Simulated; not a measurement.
# Simulated STM of V monolayer on Mg(0001), started ferromagnetic

Wanted: filled- and empty-state images of V monolayer on Mg(0001), started ferromagnetic.

Calculated with an electronic-structure code; plane-wave DFT, PBE, built-in PAW, in the first sound run; inputs show where later runs differ.

Most raw output is cut from this account.

In doubt: warnings of the run leave room for a lower electronic state, so energies may not be the lowest and differences between runs may mislead.

**1. The structure**

The cell holds 10 atoms: 8 Mg and 2 V. Cell: a = 6.420 Å, b = 3.210 Å, c = 27.426 Å, α = 90.0°, β = 90.0°, γ = 60.0°. Vacuum lies along c.

**2. Relaxing the slab**

The structure is relaxed first, because levels and dipoles at a surface follow the positions of the outer atoms.

The input, input.yaml:

```yaml
crystal:
  lattice:
    - [6.42, 0.0, 0.0]
    - [1.605, 2.7799415461, 0.0]
    - [0.0, 0.0, 27.42608]
  atoms:
    - { symbol: Mg, position: [0.0, 0.0, 0.3099239848] }
    - { symbol: Mg, position: [0.5, 0.0, 0.3099239848] }
    - { symbol: Mg, position: [0.33333333, 0.66666667, 0.4049619924] }
    - { symbol: Mg, position: [0.83333333, 0.66666667, 0.4049619924] }
    - { symbol: Mg, position: [0.0, 0.0, 0.5] }
    - { symbol: Mg, position: [0.5, 0.0, 0.5] }
    - { symbol: Mg, position: [0.33333333, 0.66666667, 0.5950380076] }
    - { symbol: Mg, position: [0.83333333, 0.66666667, 0.5950380076] }
    - { symbol: V, position: [0.0, 0.0, 0.6900760152], spin: 3.0 }
    - { symbol: V, position: [0.5, 0.0, 0.6900760152], spin: 3.0 }
magnetization:
  spin_polarized: true
kpoints:
  mp_grid: { grid: [5, 10, 1] }
hamiltonian:
  xc: pbe
scf:
  occupations: { method: fermi_dirac, width: 0.1 }
  convergence: { dr2_threshold: 1.0e-08 }
efield:
  axis: 3
  dipole_correction: true
  ramp_position: 0.97
  ramp_width: 0.06
relax:
  f_tol: 0.015
  max_steps: 90
  constraints: [{ sites: [0, 1, 2, 3] }]
output:
  write_potential: true
  write_density: true
  volumetric_format: npy
```

Command:

```console
$ dft run input.yaml --threads 4 --pin off --max-ram 6144MiB --backend cpu --events-out ev --progress --plain --runs-dir out
```

Run time: 2.4 min. Hardware: 4 threads of Arm Neoverse V1, shared host; peak memory 1.6 GiB; 9.3 min of CPU time.

Step by step:

```csv
step,energy less that of the first step (eV),largest force component (eV/Å)
1,0.0000,0.5650
2,-0.2025,0.1154
3,-0.2075,0.0424
4,-0.2081,0.0014
```

Forces are held to the 4 operations that the run works with; a distortion that breaks them can't arise in this run.

The atoms that moved most (Å):

```csv
atom,dx,dy,dz,length
V9,0.000,0.000,-0.243,0.243
V10,0.000,0.000,-0.243,0.243
Mg7,0.000,0.000,0.084,0.084
Mg8,0.000,0.000,0.084,0.084
Mg5,0.000,0.000,0.037,0.037
Mg6,0.000,0.000,0.037,0.037
```

This step gave:

| Property | Result |
| --- | --- |
| energy at zero smearing | -21210.1659 eV |
| total moment | 6.682 μB |
| work function, upper face | 3.984 eV |
| work function, lower face | 3.739 eV |
| dipole along the normal | -0.02413 e·Å |
| step between the vacuum levels | 0.2446 eV |

Site moment by atom:

```csv
atom,site moment (μB)
Mg1,0.00
Mg2,0.00
Mg3,0.00
Mg4,0.00
Mg5,0.00
Mg6,0.00
Mg7,0.00
Mg8,0.00
V9,2.68
V10,2.68
```

The relaxation took 4 steps and lowered the energy by 0.21 eV; the largest force on the free atoms ends at 0.0014 eV/Å.

The work function of the upper face is 3.98 eV.

**3. Band densities for the images**

This step: plane-wave DFT, PBE, built-in PAW; Tersoff-Hamann images.

In the Tersoff-Hamann model the current follows the density of the states between the Fermi level and the bias, at the tip's place. That density is a faint tail, so the mesh is dense, empty bands are added and converged tightly, and narrow windows give the spectrum.

The input, input.yaml:

```yaml
crystal:
  lattice:
    - [6.42, 0.0, 0.0]
    - [1.605, 2.7799415461, 0.0]
    - [0.0, 0.0, 27.42608]
  atoms:
    - { symbol: Mg, position: [0.0, 0.0, 0.3099239848] }
    - { symbol: Mg, position: [0.5, 0.0, 0.3099239848] }
    - { symbol: Mg, position: [0.33333333, 0.66666667, 0.4049619924] }
    - { symbol: Mg, position: [0.83333333, 0.66666667, 0.4049619924] }
    - { symbol: Mg, position: [7.5e-09, -7.5e-09, 0.5013667398] }
    - { symbol: Mg, position: [0.5000000075, -7.5e-09, 0.5013667398] }
    - { symbol: Mg, position: [0.3333333574, 0.6666666426, 0.5980915416] }
    - { symbol: Mg, position: [0.8333333574, 0.6666666426, 0.5980915416] }
    - { symbol: V, position: [2.97e-08, -2.97e-08, 0.6812133861], spin: 3.0 }
    - { symbol: V, position: [0.5000000297, -2.97e-08, 0.6812133861], spin: 3.0 }
magnetization:
  spin_polarized: true
kpoints:
  mp_grid: { grid: [12, 24, 1] }
hamiltonian:
  xc: pbe
scf:
  occupations: { method: fermi_dirac, width: 0.05 }
  convergence: { dr2_threshold: 1.0e-09 }
  n_extra_bands: 22
efield:
  axis: 3
  dipole_correction: true
  ramp_position: 0.97
  ramp_width: 0.06
output:
  band_densities:
    - { e_range: [-0.2, 0] }
    - { e_range: [-0.7, 0] }
    - { e_range: [-1.5, 0] }
    - { e_range: [0, 0.2] }
    - { e_range: [0, 0.7] }
    - { e_range: [0, 1.5] }
    - { e_range: [-2.0, -1.8] }
    - { e_range: [-1.8, -1.6] }
    - { e_range: [-1.6, -1.4] }
    - { e_range: [-1.4, -1.2] }
    - { e_range: [-1.2, -1.0] }
    - { e_range: [-1.0, -0.8] }
    - { e_range: [-0.8, -0.6] }
    - { e_range: [-0.6, -0.4] }
    - { e_range: [-0.4, -0.2] }
    - { e_range: [0.2, 0.4] }
    - { e_range: [0.4, 0.6] }
    - { e_range: [0.6, 0.8] }
    - { e_range: [0.8, 1.0] }
    - { e_range: [1.0, 1.2] }
    - { e_range: [1.2, 1.4] }
    - { e_range: [1.4, 1.6] }
    - { e_range: [1.6, 1.8] }
    - { e_range: [1.8, 2.0] }
  band_residual_tolerance: 0.0001
  dos: { projected: true, e_range: [-5, 4] }
  write_potential: true
  write_density: true
  volumetric_format: npy
```

Run time: 4.8 min. Hardware: 4 threads; peak memory 5.7 GiB.

Numbers from this step:

| Quantity | Value |
| --- | --- |
| energy at zero smearing | -21210.1609 eV |
| total moment | 6.680 μB |
| work function, upper face | 3.988 eV |
| work function, lower face | 3.753 eV |
| dipole along the normal | -0.02320 e·Å |
| decay constant at -0.2 V | 1.116 Å⁻¹ |
| decay constant at -0.7 V | 1.059 Å⁻¹ |
| decay constant at -1.5 V | 1.110 Å⁻¹ |
| decay constant at +0.2 V | 1.108 Å⁻¹ |
| decay constant at +0.7 V | 0.9919 Å⁻¹ |
| decay constant at +1.5 V | 0.8909 Å⁻¹ |
| step between the vacuum levels | 0.2352 eV |

Tip height over the top atom over a1 and a2. Constant current at the density 7.471e-05 e/Å^3, sample bias +0.2 V.

Ten even steps from '0' (2.960 Å) to '9' (3.054 Å):
```
99864212578998742124689
99864212468999753123579
99875212357898753113578
88875311246888753212467
78765311235787753211357
67764311134677653211245
56654311123566543211234
45554211112455543210123
34443211012334432110122
22332211111223322111112
22222211111122222111111
11111112222111111122221
21100112222211001122222
21000122333210000123332
32000023444321000124443
42100023455431000134554
53200023566542000135666
65210024577653100135677
76420024678764200135787
87521024688875310135788
97631124689986421135799
98742123689997521135799
99753123589998632135799
99863213579998642124799
```
Columns: a1 from 0 to 0.978; rows upwards: a2 from 0 to 0.958.

Tip height over the top atom over a1 and a2. Constant current at the density 6.553e-07 e/Å^3, sample bias +0.2 V, tip polarisation 0.4 along the up spin.

Values in Å, 12 rows by 16 columns, each cell a mean:
```
5.027 5.023 5.009 4.995 4.989 4.995 5.009 5.023 5.027 5.020 5.007 4.993 4.989 4.997 5.012 5.023
5.022 5.021 5.010 4.996 4.987 4.989 5.000 5.015 5.022 5.019 5.008 4.994 4.987 4.990 5.004 5.016
5.014 5.016 5.009 4.996 4.986 4.984 4.992 5.005 5.014 5.015 5.007 4.994 4.984 4.985 4.995 5.006
5.004 5.008 5.004 4.996 4.986 4.981 4.985 4.996 5.004 5.008 5.003 4.993 4.984 4.982 4.988 4.997
4.995 4.999 4.999 4.993 4.987 4.982 4.983 4.990 4.995 5.000 4.998 4.992 4.986 4.982 4.984 4.990
4.991 4.993 4.993 4.992 4.989 4.986 4.986 4.988 4.991 4.993 4.993 4.991 4.988 4.986 4.986 4.988
4.991 4.990 4.989 4.990 4.991 4.992 4.992 4.992 4.991 4.990 4.989 4.990 4.991 4.992 4.992 4.992
4.997 4.992 4.988 4.989 4.993 4.998 5.001 5.000 4.996 4.991 4.988 4.989 4.994 4.999 5.001 5.000
5.006 4.998 4.990 4.989 4.994 5.003 5.009 5.010 5.005 4.996 4.990 4.990 4.996 5.004 5.010 5.010
5.016 5.006 4.995 4.990 4.994 5.006 5.015 5.019 5.015 5.003 4.994 4.990 4.996 5.007 5.017 5.019
5.023 5.014 5.001 4.992 4.993 5.005 5.017 5.025 5.023 5.011 4.999 4.991 4.995 5.006 5.020 5.025
5.027 5.020 5.006 4.994 4.991 5.001 5.015 5.027 5.027 5.017 5.004 4.992 4.993 5.003 5.018 5.027
```
Columns: a1 from 0 to 0.978; rows upwards: a2 from 0 to 0.958.

Tip height over the top atom over a1 and a2. Constant current at the density 4.799e-04 e/Å^3, sample bias +0.7 V.

Ten even steps from '0' (2.967 Å) to '9' (3.055 Å):
```
99863112468998642113689
99863211358998642113579
89864211257898742112468
88764211246788642101357
77764210135677642101246
56654210124566642100135
45553210013455542100124
34443210012344432100013
23332210001233332100012
12222110001122221100011
11111111111111111111111
11111111111111111111111
11000111221110000112221
11000012222210000122222
21000012333210000123333
32100013444321000123444
43100013455532000124555
54210013566643100135666
75310013577764200135677
86421013578875210135788
87531013578876310135789
98642113579987421125789
98742113579997531124789
99753112479998631124689
```
Columns: a1 from 0 to 0.978; rows upwards: a2 from 0 to 0.958.

Tip height over the top atom over a1 and a2. Constant current at the density 8.292e-07 e/Å^3, sample bias -0.2 V.

Ten even steps from '_' (4.992 Å) to '@' (5.013 Å):
```
@@@@%%**--....::==**%%@@@@%%**==::....--**%%@@
@@@@%%**--::....--++%%@@@@%%##==::....--++##@@
@@@@%%**==::....::++##%%@@%%##==::....::==**%%
%%%%%%**==::____::==**##%%%%**==::..__..--++##
######**==::____..--++**####**==::..____::==**
******++==::______::--++******==::..____..--++
==++++++--::______..::==++**++==::..____..::==
--==++==--::________::--==++==--::..______..--
::--==----..________..::--------::..______..::
::::----::....______....::----::::..________..
....::::::....______......::::::....________..
..............................................
..............................................
::..______....::::::::::....____....::::::::::
::....____....::------::::..______..::--------
--::..______..--========::..______..::========
==--::______::--==++++++--::..____..--==++++++
**==::..____::--++******==--..____..--++******
##++--..____::--++######**==::..__..--++######
%%**==::....::--**##%%%%##++--......--++##%%%%
@@##++--......--**%%@@@@%%**==::....--++##@@@@
@@%%**==::....--++%%@@@@@@##==::....--++##@@@@
@@@@##==::....--++##@@@@@@##++--....::==##@@@@
@@@@%%++--....::==##@@@@@@%%**--....::==**%%@@
```
Columns: a1 from 0 to 0.978; rows upwards: a2 from 0 to 0.958.

Density over a1 and a2. Constant height 5 Å over the top atom, sample bias -0.2 V, tip polarisation 0.4 along the up spin.

Ten even steps from '_' (6.36 × 1e-7 e/Å³) to '@' (6.99 × 1e-7 e/Å³):
```
@@@@%%++--....::==**%%@@@@%%**==::..::--++%%@@
@@@@%%**--::....--++##@@@@%%**==::....::++##%%
%%@@%%**==::....::==**%%@@%%**==::....::==**%%
##%%##**==::____..--++##%%%%**==::..__..--++##
**####++==::____..::==**####**==::..____::==**
++****++--::______::--++****++==::..____..--++
==++++++--::______..::==++++++==::..____..::==
--======--::________::--======--::..______..--
::--==----::________..::--====--::..______..::
::::----::....______....::----::::..________..
..::::::::....______....::::::::::..______....
......::....................::................
..............................................
::............::::::::::............::::::::::
::::........::::--------::........::::--------
--::........::--======----::......::----======
==--::......::--==++++==--::......::--==++++++
++==--......::--++******==--::....::--++******
**++--::....::==++######++==::....::--++**####
##**==::....::==++##%%%%**++--....::--++##%%%%
%%##++--::..::--++##%%%%##**==::..::--++##%%@@
@@%%**==::..::--++##@@@@%%**==::....--++##%%@@
@@%%##==::....--++##@@@@@@##++--....::==##%%@@
@@@@##++--....::==##@@@@@@%%**--::..::==**%%@@
```
Columns: a1 from 0 to 0.978; rows upwards: a2 from 0 to 0.958.

Table of local density of states 4 A over the top atom by energy, zero at the Fermi level; values in e/(Å³ eV):

```csv
energy (eV),mean over the cell,over the first top atom,over the second top atom,over V (atom 9)
-1.90,1.7e-5,1.6e-5,1.6e-5,1.6e-5
-1.70,1.4e-5,1.3e-5,1.3e-5,1.3e-5
-1.50,1.6e-5,1.5e-5,1.5e-5,1.5e-5
-1.30,1.8e-5,1.6e-5,1.6e-5,1.6e-5
-1.10,2.5e-5,2.2e-5,2.3e-5,2.2e-5
-0.90,8.2e-5,8.0e-5,8.0e-5,8.0e-5
-0.70,2.0e-4,2.0e-4,2.0e-4,2.0e-4
-0.50,1.4e-4,1.4e-4,1.4e-4,1.4e-4
-0.30,3.7e-5,3.5e-5,3.5e-5,3.5e-5
-0.10,3.9e-5,4.2e-5,4.2e-5,4.2e-5
0.10,4.2e-5,4.4e-5,4.4e-5,4.4e-5
0.30,9.6e-5,1.0e-4,1.0e-4,1.0e-4
0.50,1.1e-4,1.1e-4,1.1e-4,1.1e-4
0.70,1.2e-4,1.3e-4,1.3e-4,1.3e-4
0.90,1.3e-4,1.3e-4,1.3e-4,1.3e-4
1.10,2.4e-4,2.2e-4,2.2e-4,2.2e-4
1.30,0.00139,0.00141,0.00141,0.00141
1.50,2.3e-4,2.1e-4,2.1e-4,2.1e-4
1.70,1.9e-4,2.0e-4,2.0e-4,2.0e-4
1.90,2.5e-4,2.6e-4,2.6e-4,2.6e-4
```

Table of spin polarisation of the vacuum states at 4 A by energy, zero at the Fermi level:

```csv
energy (eV),mean over the cell,over the first top atom,over the second top atom,over V (atom 9)
-1.90,0.303,0.265,0.265,0.265
-1.70,0.332,0.267,0.268,0.267
-1.50,0.206,0.123,0.124,0.123
-1.30,0.258,0.169,0.169,0.169
-1.10,0.499,0.431,0.431,0.431
-0.90,0.873,0.870,0.870,0.870
-0.70,0.934,0.934,0.934,0.934
-0.50,0.717,0.720,0.720,0.720
-0.30,-0.330,-0.413,-0.412,-0.413
-0.10,-0.419,-0.301,-0.301,-0.301
0.10,-0.570,-0.431,-0.431,-0.431
0.30,0.243,0.310,0.309,0.310
0.50,0.313,0.380,0.380,0.380
0.70,0.446,0.504,0.503,0.504
0.90,0.466,0.530,0.529,0.530
1.10,-0.202,-0.110,-0.110,-0.110
1.30,-0.744,-0.734,-0.734,-0.734
1.50,0.423,0.584,0.583,0.584
1.70,0.907,0.897,0.897,0.897
1.90,0.791,0.749,0.750,0.749
```

States from 0 to 0.7 eV. The planar mean of the window's density by height over the top atom:

```csv
height over the top atom (Å),planar mean of the window's density (e/Å³)
1.50,0.00750
1.75,0.00485
2.00,0.00310
2.25,0.00197
2.50,0.00124
2.75,7.7e-4
3.00,4.8e-4
3.25,3.0e-4
3.50,1.8e-4
3.75,1.1e-4
4.00,6.8e-5
4.25,4.2e-5
4.50,2.5e-5
4.75,1.5e-5
5.00,9.1e-6
5.25,5.4e-6
5.50,3.2e-6
5.75,1.9e-6
6.00,1.1e-6
6.25,6.8e-7
6.50,4.0e-7
6.75,2.3e-7
7.00,1.4e-7
```

Projected DOS per atom over height of the atomic layer and energy from the Fermi level. Layers: Mg2 Mg2 Mg2 Mg2 V2 from below.

Ten even steps from '0' (0.05 states/eV) to '9' (3.05 states/eV), each cell a mean:
```
00001
00002
00003
00006
00005
00003
00008
00005
00005
00009
00006
00009
00006
00004
00002
00001
00001
00000
00000
00000
00000
00000
```
Columns: height of the atomic layer (Å) from 8.5 to 18.7 (not evenly spaced); rows upwards: energy from the Fermi level (eV) from -4.97 to 3.92.

Site moment by atom:

```csv
atom,site moment (μB)
Mg1,0.00
Mg2,0.00
Mg3,0.00
Mg4,0.00
Mg5,0.00
Mg6,0.00
Mg7,0.00
Mg8,0.00
V9,2.69
V10,2.69
```

Spin density in the ca plane at fractional y = 0.000, with atoms of Mg and V within 0.2 Å of it.

Values in e/Å³, 9 rows by 16 columns, each cell a mean:
```
0.0 0.0 0.0 0.0 0.0 0.0 0.0 0.0 0.3 1.0 0.1 0.0 0.0 0.0 0.0 0.0
0.0 0.0 0.0 0.0 0.0 0.0 0.0 0.0 0.0 0.1 0.0 0.0 0.0 0.0 0.0 0.0
0.0 0.0 0.0 0.0 0.0 0.0 0.0 0.0 0.0 0.1 0.0 0.0 0.0 0.0 0.0 0.0
0.0 0.0 0.0 0.0 0.0 0.0 0.0 0.0 0.2 0.6 0.1 0.0 0.0 0.0 0.0 0.0
0.0 0.0 0.0 0.0 0.0 0.0 0.0 0.0 0.5 1.8 0.1 0.0 0.0 0.0 0.0 0.0
0.0 0.0 0.0 0.0 0.0 0.0 0.0 0.0 0.1 0.3 0.1 0.0 0.0 0.0 0.0 0.0
0.0 0.0 0.0 0.0 0.0 0.0 0.0 0.0 0.0 0.1 0.0 0.0 0.0 0.0 0.0 0.0
0.0 0.0 0.0 0.0 0.0 0.0 0.0 0.0 0.1 0.2 0.0 0.0 0.0 0.0 0.0 0.0
0.0 0.0 0.0 0.0 0.0 0.0 0.0 0.0 0.5 1.5 0.1 0.0 0.0 0.0 0.0 0.0
```
Columns run along c (16.0 Å, from fractional 0.35 to 0.93 of the cell), rows up along a (6.4 Å). Atoms in or near the plane, at fractional coordinates: Mg at (0.50, 0.00), Mg at (0.50, 0.50), V at (0.68, 0.00), V at (0.68, 0.50).

(Continued in part 2 of 2.)

[Logs are printed without paths, hosts, clocks, repeated set-up lines and the standing remarks that a program may print on its own settings, such as how far it seeks lower states.]

[Hosts, paths, dates, database ids (printed as entryN), source tags and the programs' standing remarks are cut or masked in the printed files.]
